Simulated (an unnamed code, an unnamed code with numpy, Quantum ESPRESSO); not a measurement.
# Quantum ESPRESSO and the unnamed code on the carriers of TiO2 (invented, CdI2 type), part 4 of 5

Wanted: the same band-edge quantities of TiO2 (invented, CdI2 type) from two programs at one cell.

Quantum ESPRESSO 7.5 and the unnamed code; DFT PBE, scalar-relativistic, plane waves, GBRV ultrasoft pseudopotentials (the session's first sound run).

So far, bulk modulus (GPa): step 6 (deformation potentials, Quantum ESPRESSO) 2.2.

## 7. Zone-centre phonons and dielectric response, Quantum ESPRESSO (continued)

Born charge (rows field, columns displacement), before the sum rule (e), principal values of the symmetric part by kind of site:

| atom | atoms with these values | low | middle | high | mean |
| --- | --- | --- | --- | --- | --- |
| Ti1 | 1 | 1.54 | 7.04 | 7.04 | 5.21 |
| O2 | 2 | -3.52 | -3.52 | -0.77 | -2.61 |

In full for Ti1:

```
7.04 0.00 0.00
0.00 7.04 0.00
0.00 0.00 1.54
```

Normalised displacements of the dynamical-matrix file; no sum rule. The modes at Γ (shares of kinetic energy by element, %):

| mode | frequency (cm⁻¹) | symmetry | Ti % | O % |
| --- | --- | --- | --- | --- |
| 1 | 1.0 | E_u L_3' I | 60 | 40 |
| 2 | 1.0 | E_u L_3' I | 60 | 40 |
| 3 | 8.7 | A_2u L_2' I | 60 | 40 |
| 4 | 114.7 | E_u L_3' I | 40 | 60 |
| 5 | 114.7 | E_u L_3' I | 40 | 60 |
| 6 | 480.1 | E_g L_3 R | 0 | 100 |
| 7 | 480.1 | E_g L_3 R | 0 | 100 |
| 8 | 563.6 | A_2u L_2' I | 40 | 60 |
| 9 | 577.2 | A_1g L_1 R | 0 | 100 |

Displacements in mode 5 (114.7 cm⁻¹), the largest set to 1:
```
Ti1  0.67  0.23  0.00
O2  -1.00 -0.34  0.00
O3  -1.00 -0.34  0.00
```

Displacements in mode 7 (480.1 cm⁻¹), the largest set to 1:
```
Ti1  0.00  0.00  0.00
O2   1.00  0.34  0.00
O3  -1.00 -0.34  0.00
```

The three lowest modes stand at up to 9 cm⁻¹ in size, where pure translations would give zero.

## 8. Modes, infrared intensities and the static constant, Quantum ESPRESSO

The dynamical matrix is diagonalised with the sum rule, and the modes' dipoles give the ionic part of the static constant.

Input file dynmat.in:

```
&INPUT
  fildyn = 'g.dyn'
  asr    = 'simple'
  fileig = 'dynmat.eig'
  lperm  = .true.
/
```

Launch:

```bash
$ dynmat.x -in dynmat.in > dynmat.out
```

Numbers of over 12 decimals in the logs are rounded to 6 here.

What it wrote:

```text
[banner, memory and clock lines left out]
Program DYNMAT v.7.5

     Reading Dynamical Matrix from file g.dyn
     ...Force constants read
     ...epsilon and Z* read
     A direction for q was not specified:TO-LO splitting will be absent

     Polarizability (A^3 units)
     multiply by 0.437066 for Clausius-Mossotti correction
        17.575981    0.000000    0.000000
         0.000000   17.575981    0.000000
         0.000000   -0.000000    4.125098

     IR activities are in (D/A)^2/amu units

# mode   [cm-1]    [THz]      IR
    1     -0.00   -0.0000    0.0000
    2      0.00    0.0000    0.0000
    3      0.00    0.0000    0.0000
    4    114.76    3.4405   59.6701
    5    114.76    3.4405   59.6701
    6    480.16   14.3949    0.0000
    7    480.16   14.3949    0.0000
    8    563.46   16.8922    2.8642
    9    577.04   17.2992    0.0000

Electronic dielectric permittivity tensor (relative, adimensional)
         6.187217    0.000000    0.000000
         0.000000    6.187217    0.000000
         0.000000   -0.000000    2.217444

 ... with zone-center polar mode contributions
       233.127021    0.000000    0.000000
         0.000000  233.127021    0.000000
         0.000000    0.000000    2.669330

0    -0.427348   0.000000   )
 (  0.000000   0.000000     0.000000   0.000000     0.639286   0.000000   )
 ( -0.000000   0.000000    -0.000000   0.000000     0.639286   0.000000   )
     freq (    9) =      17.299214 [THz] =     577.039661 [cm-1]
 ( -0.000000   0.000000    -0.000000   0.000000     0.000000   0.000000   )
 ( -0.000000   0.000000    -0.000000   0.000000    -0.707107   0.000000   )
 (  0.000000   0.000000     0.000000   0.000000     0.707107   0.000000   )
 **************************************************************************
```

Unit eigenvectors of the mass-weighted matrix after the sum rule; no LO-TO term. The modes at Γ (shares of kinetic energy by element, %):

| mode | frequency (cm⁻¹) | symmetry | Ti % | O % |
| --- | --- | --- | --- | --- |
| 1 | 0.0 | E_u L_3' I | 60 | 40 |
| 2 | 0.0 | E_u L_3' I | 60 | 40 |
| 3 | 0.0 | A_2u L_2' I | 60 | 40 |
| 4 | 114.8 | E_u L_3' I | 40 | 60 |
| 5 | 114.8 | E_u L_3' I | 40 | 60 |
| 6 | 480.2 | E_g L_3 R | 0 | 100 |
| 7 | 480.2 | E_g L_3 R | 0 | 100 |
| 8 | 563.5 | A_2u L_2' I | 40 | 60 |
| 9 | 577.0 | A_1g L_1 R | 0 | 100 |

Each mode apart, no LO-TO term. Infrared lines, with heights relative to the strongest:

```
position (cm⁻¹)  lines merged        label  IR intensity, relative
            115             2   E_u L_3' I                     100
            480             2    E_g L_3 R                     0.0
            563             1  A_2u L_2' I                     2.4
            577             1   A_1g L_1 R                     0.0
```

ε₀ (ions relaxed, fixed cell):

```
233.1   0.0   0.0
  0.0 233.1   0.0
  0.0   0.0   2.7
```

The highest mode in this list at Γ, 577.0 cm⁻¹, is mostly motion of O (100 % of the kinetic energy). The infrared spectrum is led by the line at 115 cm⁻¹ (E_u L_3' I).

## 9. Bands over the whole zone, the unnamed code

This step: DFT PBE, scalar-relativistic, plane waves, PAW; PAW set soft_1 (unnamed code).

Input file input.yaml:

```yaml
crystal:
  lattice:
    - [2.9907468134, 3.0e-10, 0.0]
    - [-1.4953734069, 2.5900627165, 0.0]
    - [0.0, 0.0, 5.496738145]
  atoms:
    - { symbol: Ti, position: [0.0, 0.0, 0.0] }
    - { symbol: O, position: [0.3333333333, 0.6666666667, 0.1754543007] }
    - { symbol: O, position: [0.6666666667, 0.3333333333, 0.8245456993] }
kpoints:
  mp_grid: { grid: [9, 9, 4] }
  band_path:
    path:
      - [[0.0, 0.0, 0.0], [0.5, 0.0, 0.0], [0.33333333, 0.33333333, 0.0], [0.0, 0.0, 0.0], [0.0, 0.0, 0.5], [0.5, 0.0, 0.5], [0.33333333, 0.33333333, 0.5], [0.0, 0.0, 0.5]]
      - [[0.5, 0.0, 0.5], [0.5, 0.0, 0.0]]
      - [[0.33333333, 0.33333333, 0.5], [0.33333333, 0.33333333, 0.0]]
    npoints: 8
hamiltonian:
  xc: pbe
  pseudopotentials: { kind: paw, paw: { folder: soft_1 } }
scf:
  occupations: { method: gaussian, width: 0.01 }
  n_extra_bands: 9
output:
  eigenvalues: true
  boltztrap: { nscf_kmesh: [18, 18, 8] }
checkpoint:
  read: start.run
  write: ck
  compress: false
  write_wavefunctions: false
  write_every: 100000
```

Launch:

```bash
$ dft run input.yaml --threads 4 --pin off --max-ram 9216MiB --backend cpu --events-out ev --progress --plain --runs-dir out
```

What it wrote:

```text
Warning: checkpoint.read: basis.xc_grid differs: saved 2, current 1 (points along each axis for each point of the dense box; where the key is left out runs that use forces, runs that use the stress, dielectric runs by a finite field, finite-displacement phonons, runs of phonons.displacement_patterns under a GGA or a meta-GGA, phonons by method: dfpt, dielectric runs by the response, runs on support functions, runs on [...]
[...]
--- Band table (eV; the first three rows and the last of 43) ---
  k-point 0: bands = [... 8 lower, 0.3198, 3.5335, 3.7667, 3.7667, 6.6498, 6.6498, 8.3344, 10.8244, ... 5 higher]
  k-point 1: bands = [... 8 lower, 0.3210, 3.3106, 3.7641, 3.7641, 6.6489, 6.6489, 8.3552, 10.8292, ... 5 higher]
  k-point 2: bands = [... 8 lower, 0.4310, 3.0802, 3.7612, 3.7612, 6.6479, 6.6479, 8.3718, 10.8339, ... 5 higher]
  k-point 42: bands = [... 8 lower, 1.1926, 2.5334, 2.5334, 2.8417, 6.8727, 7.9159, 7.9159, 10.2479, ... 5 higher]
[key lines of the parts left out:]
SCF converged after 2 iterations
Free energy (F): -3638.329491 eV
Fermi energy:    5.308821 eV
```

Run time: 1.7 s. Hardware: 4 threads; peak memory 0.5 GiB.

A gap read on the k-mesh alone can miss the band edges.

Numbers from this step:

```yaml
free_energy: -3638.3295 eV
energy_per_atom: -1212.7765 eV
volume_per_atom: 14.19 Å³/atom
gap_on_the_ground_state_mesh: 2.678 eV
direct_gap_on_the_ground_state_mesh: 2.883 eV
```

Electronic bands along the path, in eV, zero at the Fermi level of the run; v1 is the highest filled band, c1 the lowest empty one:

| point | v4 | v3 | v2 | v1 | c1 | c2 | c3 | c4 |
| --- | --- | --- | --- | --- | --- | --- | --- | --- |
| Γ | -4.99 | -1.77 | -1.54 | -1.54 | 1.34 | 1.34 | 3.03 | 5.52 |
| halfway | -4.39 | -3.46 | -2.36 | -1.35 | 1.75 | 2.19 | 2.75 | 4.64 |
| M | -3.87 | -3.08 | -2.58 | -2.09 | 1.59 | 2.37 | 2.44 | 4.95 |
| halfway | -3.38 | -3.29 | -2.87 | -2.15 | 1.64 | 2.44 | 2.54 | 4.93 |
| K | -4.16 | -2.82 | -2.82 | -2.41 | 1.53 | 2.62 | 2.62 | 4.88 |
| halfway | -4.25 | -3.35 | -2.86 | -1.35 | 2.03 | 2.19 | 2.63 | 4.80 |
| Γ | -4.99 | -1.77 | -1.54 | -1.54 | 1.34 | 1.34 | 3.03 | 5.52 |
| halfway | -4.99 | -2.00 | -1.54 | -1.54 | 1.34 | 1.34 | 3.05 | 5.52 |
| A | -4.88 | -2.23 | -1.55 | -1.55 | 1.34 | 1.34 | 3.06 | 5.53 |
| halfway | -4.32 | -3.32 | -2.36 | -1.47 | 1.71 | 2.19 | 2.77 | 4.48 |
| L | -3.95 | -3.02 | -2.57 | -1.93 | 1.58 | 2.37 | 2.44 | 4.94 |
| halfway | -3.35 | -3.33 | -2.83 | -2.07 | 1.65 | 2.45 | 2.52 | 4.95 |
| H | -4.12 | -2.77 | -2.77 | -2.47 | 1.56 | 2.61 | 2.61 | 4.94 |
| halfway | -4.17 | -3.19 | -2.87 | -1.42 | 2.04 | 2.14 | 2.64 | 4.59 |
| A | -4.88 | -2.23 | -1.55 | -1.55 | 1.34 | 1.34 | 3.06 | 5.53 |
| jump to L | -3.95 | -3.02 | -2.57 | -1.93 | 1.58 | 2.37 | 2.44 | 4.94 |
| halfway | -3.91 | -3.05 | -2.57 | -2.01 | 1.59 | 2.37 | 2.44 | 4.94 |
| M | -3.87 | -3.08 | -2.58 | -2.09 | 1.59 | 2.37 | 2.44 | 4.95 |
| jump to H | -4.12 | -2.77 | -2.77 | -2.47 | 1.56 | 2.61 | 2.61 | 4.94 |
| halfway | -4.14 | -2.80 | -2.80 | -2.44 | 1.55 | 2.61 | 2.61 | 4.91 |
| K | -4.16 | -2.82 | -2.82 | -2.41 | 1.53 | 2.62 | 2.62 | 4.88 |

## 10. Effective masses, the unnamed code

input.yaml, the sections that differ from step 9:

```yaml
kpoints:
  mp_grid: { grid: [9, 9, 4] }
output:
  eigenvalues: true
  eigenstates:
    kpoints:
      - [0.0, 0.0, -0.5]
      - [0.003807937, -0.001903969, -0.5]
      - [0.0, 0.00329777, -0.5]
      - [0.0, 0.0, -0.493001336]
      - [0.002692618, 0.000985567, -0.5]
      - [0.002692618, -0.003678185, -0.5]
      - [0.002692618, -0.001346309, -0.495051197]
      - [0.002692618, -0.001346309, -0.504948803]
      [... 257 more points cut here ...]
# crystal, hamiltonian, scf, checkpoint: as in step 9
```

What it wrote:

```text
[...]
Crystal: 3 atoms, lattice volume = 42.579 Å³
Basis set: ecut = 420 eV, 823 PW (Γ)
Bands: 21, of which v1, the nominal top of the filled ones, is band 12 counted from 1 (11 counted from 0)
Symmetry: 12 space group operations
[...]
k-points: 43 of 324
[...]
--- Band table (eV; the first three rows and the last of 43) ---
  k-point 0: bands = [... 8 lower, 0.3198, 3.5335, 3.7667, 3.7667, 6.6498, 6.6498, 8.3344, 10.8244, ... 5 higher]
  k-point 1: bands = [... 8 lower, 0.3210, 3.3106, 3.7641, 3.7641, 6.6489, 6.6489, 8.3552, 10.8292, ... 5 higher]
  k-point 2: bands = [... 8 lower, 0.4310, 3.0802, 3.7612, 3.7612, 6.6479, 6.6479, 8.3718, 10.8339, ... 5 higher]
  k-point 42: bands = [... 8 lower, 1.1926, 2.5334, 2.5334, 2.8417, 6.8727, 7.9159, 7.9159, 10.2479, ... 5 higher]
[key lines of the parts left out:]
SCF converged after 2 iterations
Free energy (F): -3638.329491 eV
Fermi energy:    5.308821 eV
```

Wall time 1.7 s (4 threads); peak memory 0.48 GiB; 6.1 s of CPU time.

This step gave:

```yaml
gap: 2.637 eV
least_direct_gap_at_the_extrema: 2.883 eV
```

Principal masses from central differences at 0.008 and 0.03 1/Å; none where several bands meet, where no mass tensor could be fitted or where the gap at the point is too small for a parabola. Band extrema:

```
      band     point      k1      k2    k3  valleys in the zone  degeneracy  E - E_VBM (eV)  direct gap there (eV)  m1 (m_e)  m2 (m_e)  m3 (m_e)  DOS mass of one valley (m_e)  conductivity mass (m_e)  non-parabolicity (1/eV)
conduction         A       0       0  -0.5                    1           2           2.637                  2.887         -         -         -                             -                        -                        -
conduction         K  0.3333  0.3333     0                    2           1           2.826                  3.936      1.78      1.78      14.1                          3.54                     2.51                        -
conduction         L       0    -0.5  -0.5                    3           1           2.879                   3.51      1.81      2.25      41.2                          5.51                     2.94                        -
   valence  Γ-K 0.41  0.1379  0.1379     0                    6           1               0                  3.258       1.1      3.24      4.74                          2.57                      2.1                        -
   valence         Γ       0       0     0                    1           2         -0.2445                  2.883         -         -         -                             -                        -                        -
```

Cartesian directions of the cell. Directional masses, by row:

```
      band     point  branch from the edge  offset from the edge (eV)  m along 100 (m_e)  m along 010 (m_e)  m along 001 (m_e)  m along 110 (m_e)  m along 101 (m_e)  m along 011 (m_e)  m along 111 (m_e)
conduction         A                     1                          0               1.35               1.35                  -               1.35               2.68               2.71               2.01
conduction         A                     2                          0              0.853              0.851                  -              0.852                1.7               1.68               1.28
conduction         K                     1                          0               1.78               1.78               14.1               1.78               3.16               3.16               2.51
conduction         L                     1                          0               2.24               1.82               41.2               2.01               4.28               3.63               3.01
   valence  Γ-K 0.41                     1                          0               2.35               1.34               4.04               1.16               2.61               2.09               1.49
   valence         Γ                     1                          0               0.92              0.917                  -              0.918               1.82               1.85               1.36
   valence         Γ                     2                          0              0.407              0.407                  -              0.407              0.812              0.805              0.614
```

The refined gap is 2.637 eV, 41 meV under the value on the ground-state mesh, which misses an extremum.

## 11. Transport from the interpolated bands, the unnamed code

This step: DFT PBE, scalar-relativistic, plane waves, PAW; PAW set soft_1 (unnamed code with numpy post-processing).

Numbers from this step:

```
electron density-of-states mass at 300 K : 6.66 m_e, all valleys; rough where light
gap used                                 : 2.637 eV
```

Mean of the diagonal. The Seebeck coefficient by n-type doping:

```csv
n-type doping (cm^-3),300 K (μV/K),600 K (μV/K),900 K (μV/K)
1.0e17,-907,-1016,-1066
1.0e18,-708,-818,-867
3.0e18,-614,-723,-773
1.0e19,-510,-620,-669
3.0e19,-416,-525,-574
1.0e20,-315,-422,-471
3.0e20,-226,-329,-377
1.0e21,-140,-230,-277
```

Mean of the diagonal. Table of Seebeck coefficient by p-type doping:

| p-type doping (cm^-3) | 300 K (μV/K) | 600 K (μV/K) | 900 K (μV/K) |
| --- | --- | --- | --- |
| 1.0e17 | 979 | 1047 | 1076 |
| 1.0e18 | 781 | 848 | 877 |
| 3.0e18 | 686 | 754 | 783 |
| 1.0e19 | 582 | 650 | 679 |
| 3.0e19 | 488 | 555 | 584 |
| 1.0e20 | 385 | 451 | 480 |
| 3.0e20 | 292 | 357 | 386 |
| 1.0e21 | 194 | 254 | 282 |

Settings: bands on 18×18×8 points, 1506 star functions (5 a point), sums on 96×96×48; no shift of the gap.

[end of part 4 of 5]

[Launcher and loader lines and one remark on files are left out of these logs.]

[Logs are printed without paths, hosts, clocks, repeated set-up lines and the standing remarks that a program may print on its own settings, such as how far it seeks lower states.]

[Hosts, paths, dates, database ids (printed as entryN), source tags and the programs' standing remarks are cut or masked in the printed files.]
